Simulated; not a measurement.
**ZrSe2/ZrSe2 (1T multilayer): band gap by G0W0 on HSE06**

How far does one-shot GW move the HSE06 gap of ZrSe2/ZrSe2 (1T multilayer)?

Calculated with the unnamed code; HSE06, then G0W0 on it, plane waves, PAW.

## 1. The structure

The cell holds 6 atoms: 2 Zr and 4 Se. Cell: a = 3.713 Å, b = 3.713 Å, c = 41.400 Å, α = 90.0°, β = 90.0°, γ = 120.0°. Regions: layer 1 (ZrSe2), 3 atoms (1 Zr and 2 Se); layer 2 (ZrSe2), 3 atoms (1 Zr and 2 Se). Vacuum lies along c.

The structure was relaxed with LDA. The runs that relaxed it are not among those shown. The Coulomb interaction is cut off across the vacuum.

The logs state that the PAW files were generated under PBE.

## 2. HSE06 levels on the mesh and at listed points

HSE06 mixes in a quarter of exact exchange at short range.

This step: DFT, HSE06, plane waves, PAW; PAW set soft_1.

input.yaml

```yaml
crystal:
  lattice:
    - [3.7126241146, 0.0, 0.0]
    - [-1.8563120573, 3.2152267979, 0.0]
    - [0.0, 0.0, 41.4]
  atoms:
    - { symbol: Zr, position: [0.0, 0.0, 0.4281342289] }
    - { symbol: Se, position: [0.3333333333, 0.6666666667, 0.4661160946] }
    - { symbol: Se, position: [0.6666666667, 0.3333333333, 0.39033827] }
    - { symbol: Zr, position: [0.0, 0.0, 0.5718657711] }
    - { symbol: Se, position: [0.3333333333, 0.6666666667, 0.60966173] }
    - { symbol: Se, position: [0.6666666667, 0.3333333333, 0.5338839054] }
  periodic: [true, true, false]
kpoints:
  mp_grid: { grid: [6, 6, 1] }
  band_path:
    path: [[0.0, 0.0, 0.0], [0.5, 0.0, 0.0], [0.3333333333, 0.3333333333, 0.0]]
    npoints: 1
hamiltonian:
  xc: hse06
  pseudopotentials: { kind: paw, paw: { folder: soft_1 } }
scf:
  occupations: { method: fixed }
  n_extra_bands: 6
output:
  eigenvalues: true
```

Command:

```console
$ dft run input.yaml --threads 4 --pin off --max-ram 17510MiB --backend cpu --events-out ev --progress --plain --runs-dir out
```

Numbers of over 12 decimals in the logs are rounded to 6 here.

Log:

```text
scf.n_extra_bands = 6 over 44 filled bands (N_el = 88.0): the run solves 50 bands
Engine: dft, aarch64-unknown-linux-gnu
Pseudopotentials: kind: paw
Pseudopotential: Zr, paw, valence charge 12, recommended cutoff 420 eV (normal), soft_1/Zr.paw
Pseudopotential: Se, paw, valence charge 16, recommended cutoff 420 eV (normal), soft_1/Se.paw
Functional definition: HSE06
  parameter a = 0.25
  parameter omega = 0.11/bohr
  exchange = pbe_x - a*pbe_x_sr(omega) + a*exact_x_sr(omega)
  correlation = pbe_c
davidson cushion auto → on  (no smearing: the cushion is to keep the highest requested band from converging to the state above it; pin scf.eigensolver.cushion to override)
Crystal: 6 atoms, lattice volume = 494.189 Å³
Basis set: ecut = 420 eV, 9715 PW (Γ)
Bands: 50, of which v1, the nominal top of the filled ones, is band 44 counted from 1 (43 counted from 0)
Symmetry: 12 space group operations
Space group: P-3m1 (ITA 164), of the structure as read, at distance tolerance 7.9e-5 Å
k-points: 7 of 36
Non-local potential: Zr, projectors of the file, l = 0: 3, l = 1: 2, l = 2: 2, l = 3: 1
Non-local potential: Se, projectors of the file, l = 0: 2, l = 1: 2, l = 2: 3, l = 3: 1
PAW form: soft (Blöchl's): semilocal exchange-correlation on the pseudo side does not see the compensation charge
PAW frozen core: Zr, regenerated for the run's functional, and the local potential with it (the file was generated under x = pbe(κ = 0.804, μ = 0.219515), c = pbe(β = 0.066725))
PAW frozen core: Se, regenerated for the run's functional, and the local potential with it (the file was generated under x = pbe(κ = 0.804, μ = 0.219515), c = pbe(β = 0.066725))
PAW one-centre angular grid: Zr, 590 points (default); XC on 64 Gauss nodes
PAW one-centre angular grid: Se, 590 points (default); XC on 64 Gauss nodes
Initial density: superposition of atomic densities (neutral atoms: chi_scale 0, normalization atom)
Initial wavefunctions: pseudopotential atomic-orbital guess
Functional: x = pbe(κ = 0.804, μ = 0.219515), c = pbe(β = 0.066725), warm-up for x = pbe(κ = 0.804, μ = 0.219515) + 0.25 (exact − pbe) at short range (hse, ω = 0.207870 Å⁻¹), c = pbe(β = 0.066725); HSE06 as pw.x's `hse` composes it (authors' and Libxc's form: `xc: wpbeh`)
iter 1 solved again at ethr=3.44e-3 eV; its pass at ethr=1.00e-1 eV (dr2=3.02e0 eV) is discarded
SCF iter   1: F=—  HF=-30252.831311 eV  |F-HF|=—  |Δ(HF+E_count)|=         —  Δρ=2.06e-2  dr2=3.08e0  ethr=3.44e-3  ⟨swp⟩=4.3  Hψ=1895  notcnv=0
preconditioner: auto → none  [insulator: Δε(μ)=0.773 eV  Ē_g=7.534 eV  n_scr=80 (ndim 8)  ℏωp=9.4 eV  f_vac=0.693]
SCF iter   2: F=—  HF=-30252.066275 eV  |F-HF|=—  |Δ(HF+E_count)|=   7.65e-1  Δρ=9.27e-3  dr2=6.35e-1  ethr=3.44e-3  ⟨swp⟩=3.0  Hψ=921  notcnv=0
SCF iter   3: F=—  HF=-30252.117065 eV  |F-HF|=—  |Δ(HF+E_count)|=   5.08e-2  Δρ=6.93e-3  dr2=8.66e-1  ethr=7.22e-4  ⟨swp⟩=4.0  Hψ=914  notcnv=0
SCF iter   4: F=—  HF=-30252.000970 eV  |F-HF|=—  |Δ(HF+E_count)|=   1.16e-1  Δρ=3.51e-3  dr2=1.79e-1  ethr=7.22e-4  ⟨swp⟩=3.0  Hψ=834  notcnv=0
SCF iter   5: F=—  HF=-30252.008544 eV  |F-HF|=—  |Δ(HF+E_count)|=   7.57e-3  Δρ=2.72e-3  dr2=2.05e-1  ethr=2.04e-4  ⟨swp⟩=3.9  Hψ=851  notcnv=0
iter 6 solved again at ethr=2.02e-5 eV; its pass at ethr=2.04e-4 eV (dr2=1.77e-2 eV) is discarded
SCF iter   6: F=—  HF=-30251.991743 eV  |F-HF|=—  |Δ(HF+E_count)|=   1.68e-2  Δρ=9.62e-4  dr2=1.73e-2  ethr=2.02e-5  ⟨swp⟩=3.3  Hψ=1573  notcnv=0
SCF iter   7: F=—  HF=-30251.990545 eV  |F-HF|=—  |Δ(HF+E_count)|=   1.20e-3  Δρ=1.70e-4  dr2=7.72e-4  ethr=1.96e-5  ⟨swp⟩=3.0  Hψ=797  notcnv=0
SCF iter   8: F=—  HF=-30251.990576 eV  |F-HF|=—  |Δ(HF+E_count)|=   3.01e-5  Δρ=5.56e-5  dr2=7.39e-6  ethr=8.77e-7  ⟨swp⟩=4.1  Hψ=979  notcnv=0
[...]
SCF 1 stopped early in 9 iterations: F = -30251.990580 eV  dr2 = 1.21e-6
  greatest PAW one-centre occupation: 1.000 electrons in one spin orbital (limit 2), on the Se atom at site 5 (counted from 0), in its partial waves of l = 2
Initial density: handed on by an earlier stage of this run
Initial wavefunctions: those handed on with the density
Functional: x = pbe(κ = 0.804, μ = 0.219515) + 0.25 (exact − pbe) at short range (hse, ω = 0.207870 Å⁻¹), c = pbe(β = 0.066725); HSE06 as pw.x's `hse` composes it (authors' and Libxc's form: `xc: wpbeh`)
Exchange kernel: α = 0.2500, screened, ω = 0.2079 Å⁻¹, Wigner–Seitz truncation, v(0) = 1046.5052 eV·Å³, q-mesh 6×6×1, nearest image of the exchange supercell L = 22.28 Å, pair-density grid 15×15×180, without the augmentation charges, whose exchange is taken in its separable form by FFT convolution over the k-point mesh (sized by the pseudopotential files, 24×24×288 at the most), smooth part of the exact exchange by density-matrix convolution
Frozen-core exchange: fock
[...]
preconditioner: auto → none  [insulator: Δε(μ)=1.073 eV  Ē_g=8.651 eV  n_scr=80 (ndim 8)  ℏωp=9.4 eV  f_vac=0.698]
[...]
SCF iter   4: F=—  HF=-30263.259754 eV  |F-HF|=—  |Δ(HF+E_count)|=   2.41e-2  Δρ=5.41e-4  dr2=2.34e-3  ethr=1.37e-8  ⟨swp⟩=7.1  Hψ=1732  notcnv=0  defer=5
SCF iter   5: F=—  HF=-30263.259326 eV  |F-HF|=—  |Δ(HF+E_count)|=   4.28e-4  Δρ=1.91e-4  dr2=3.36e-4  ethr=1.37e-8  ⟨swp⟩=5.0  Hψ=1350  notcnv=0
SCF iter   6: F=—  HF=-30263.260164 eV  |F-HF|=—  |Δ(HF+E_count)|=   8.39e-4  Δρ=1.31e-4  dr2=3.12e-4  ethr=1.37e-8  ⟨swp⟩=5.4  Hψ=1355  notcnv=0
SCF iter   7: F=-30263.260089 eV  HF=-30263.260102 eV  |F-HF|=1.35e-5  |Δ(HF+E_count)|=   6.21e-5  Δρ=2.68e-5  dr2=2.11e-5  ethr=1.37e-8  ⟨swp⟩=4.0  Hψ=1068  notcnv=0
SCF 2 stopped early in 7 iterations: F = -30263.260089 eV  dr2 = 2.11e-5
hybrid outer 1: dexx = +3.369e-2 eV, tail = 2.79e-4 eV
Exchange kernel: α = 0.2500, screened, ω = 0.2079 Å⁻¹, Wigner–Seitz truncation, v(0) = 1046.5052 eV·Å³, q-mesh 6×6×1, nearest image of the exchange supercell L = 22.28 Å, pair-density grid 15×15×180, without the augmentation charges, whose exchange is taken in its separable form by FFT convolution over the k-point mesh (sized by the pseudopotential files, 24×24×288 at the most), smooth part of the exact exchange by density-matrix convolution
Frozen-core exchange: fock
SCF iter   1: F=—  HF=-30263.260624 eV  |F-HF|=—  |Δ(HF+E_count)|=         —  Δρ=2.87e-5  dr2=4.63e-6  ethr=1.59e-6  ⟨swp⟩=3.3  Hψ=786  notcnv=0
preconditioner: auto → none  [insulator: Δε(μ)=0.883 eV  Ē_g=8.418 eV  n_scr=80 (ndim 8)  ℏωp=9.4 eV  f_vac=0.699]
SCF iter   2: F=—  HF=-30263.260629 eV  |F-HF|=—  |Δ(HF+E_count)|=   5.08e-6  Δρ=2.02e-5  dr2=2.33e-6  ethr=4.73e-9  ⟨swp⟩=4.9  Hψ=1378  notcnv=0
SCF iter   3: F=—  HF=-30263.260628 eV  |F-HF|=—  |Δ(HF+E_count)|=   4.82e-7  Δρ=6.52e-6  dr2=6.32e-7  ethr=2.12e-9  ⟨swp⟩=3.0  Hψ=793  notcnv=0
SCF iter   4: F=—  HF=-30263.260631 eV  |F-HF|=—  |Δ(HF+E_count)|=   2.79e-6  Δρ=5.41e-6  dr2=5.07e-7  ethr=2.68e-10  ⟨swp⟩=6.0  Hψ=1326  notcnv=0
iter 5 solved again at ethr=1.45e-11 eV; its pass at ethr=2.68e-10 eV (dr2=1.28e-8 eV) is discarded
SCF iter   5: F=-30263.260631 eV  HF=-30263.260631 eV  |F-HF|=1.50e-8  |Δ(HF+E_count)|=   1.06e-7  Δρ=9.90e-7  dr2=2.90e-8  ethr=1.45e-11  ⟨swp⟩=2.9  Hψ=1672  notcnv=0
SCF 3 converged in 5 iterations: F = -30263.260631 eV  dr2 = 2.90e-8
hybrid outer 2: dexx = +3.517e-6 eV, tail = 1.28e-7 eV, Δε = 5.66e-3 eV (about 2.12e-4 eV left of the loop's levels)
NSCF: frozen V_eff on 3 k-points
hybrid SCF converged: 2 outer / 12 inner (+9 warm-up), last move |dexx| = 3.52e-6 eV, tail = 1.28e-7 eV
Stability not checked: this state was not tested for a lower state beside it, because the functional holds exact exchange (a hybrid, or Hartree-Fock), whose exchange loop this test does not read (fock_operator; see scf.lower_state_search)
Free energy (F): -30263.260631 eV
Frozen-core exchange: fock
Harris-Foulkes:  -30263.260631 eV  (|F-HF|=1.50e-8)
Internal energy: -30263.260631 eV  (E = F + TS)
E sigma→0 (E₀):  -30263.260631 eV
Fermi energy:    -5.957923 eV
--- Per-component energies (eV) ---
  E_band       = -3298.140205
  E_kinetic    = 1075.855280
  E_local      = -396885.598766  (includes V_loc(G=0)·N_el)
  E_nonlocal   = -1280.349132
  E_hartree    = 197848.034191
  E_xc         = -527.290410
  E_vxc        = -585.977892  (∫ρ·V_xc dr)
  E_exx        = -336.539377  (= α·E_x^exact, valence–valence)
  E_paw        = -14238.477343  (= ΣΔE_a)
  E_vpaw       = -645.043610  (= ΣTr[D̂ρ^β])
  E_aug_tail   = -0.001551  (compensation charges beyond the density's cutoff)
  E_ewald      = 184086.178567
  E_core_change = -5.072091  (= ΣΔE_core)
  E_smearing   = -0.000000  (= −TS)
  E_closure    = 0.000000  (closes the sum)
  Σ components = -30263.260631   (vs F -30263.260631, Δ=-7.28e-12)
--- Band table (eV; the first three rows and the last of 7) ---
  k-point 0: bands = [... 40 lower, -6.1139, -6.1139, -5.9579, -5.9579, -4.1832, -4.1832, -4.1587, -4.1587, ... 2 higher]
  k-point 1: bands = [... 40 lower, -7.1764, -6.8719, -6.6782, -6.4641, -4.2544, -4.2471, -3.3189, -3.3025, ... 2 higher]
  k-point 2: bands = [... 40 lower, -7.7856, -7.4024, -7.1651, -7.0773, -4.8369, -4.7330, -2.6015, -2.5236, ... 2 higher]
  k-point 6: bands = [... 40 lower, -8.6318, -8.4033, -8.4033, -8.1898, -3.2529, -3.2036, -2.8026, -2.8026, ... 2 higher]
  the weakly bound empty levels are not read free of the cell's end (exact_exchange)
```

Wall time 2.4 min (4 threads of Arm Neoverse V2, shared host); peak memory 8.7 GiB; 9.1 min of CPU time.

Numbers from this step:

```yaml
gap: 0.8830 eV
valence_top_at: Γ
conduction_bottom_at: M
least_direct_gap: 1.775 eV
cell_height: 41.4 Å
thickness_between_outer_atoms: 9.080 Å
ionisation_potential_top_face: 5.958 eV
electron_affinity_top_face: 5.075 eV
exact_exchange_fraction: 0.25
```

Over mesh and listed points the gap is 0.883 eV, from k = Γ to k = (0.500, 0.000, 0.000). The least direct gap found is 1.775 eV, at k = Γ.

(Continued in part 2 of 2.)

[Paths, hosts, dates, memory and timing lines, banners, echoed tables and standing remarks are left out of the program output.]

[Logs are printed without paths, hosts, clocks, repeated set-up lines and the standing remarks that a program may print on its own settings, such as how far it seeks lower states.]

[Runs of the session that timed out or met a known fault of the program may be left out.]

[Cells called generated may have been cut or substituted from an entry of the Crystallography Open Database or the Materials Project.]

[Hosts, paths, dates, database ids (printed as entryN), source tags and the programs' standing remarks are cut or masked in the printed files.]
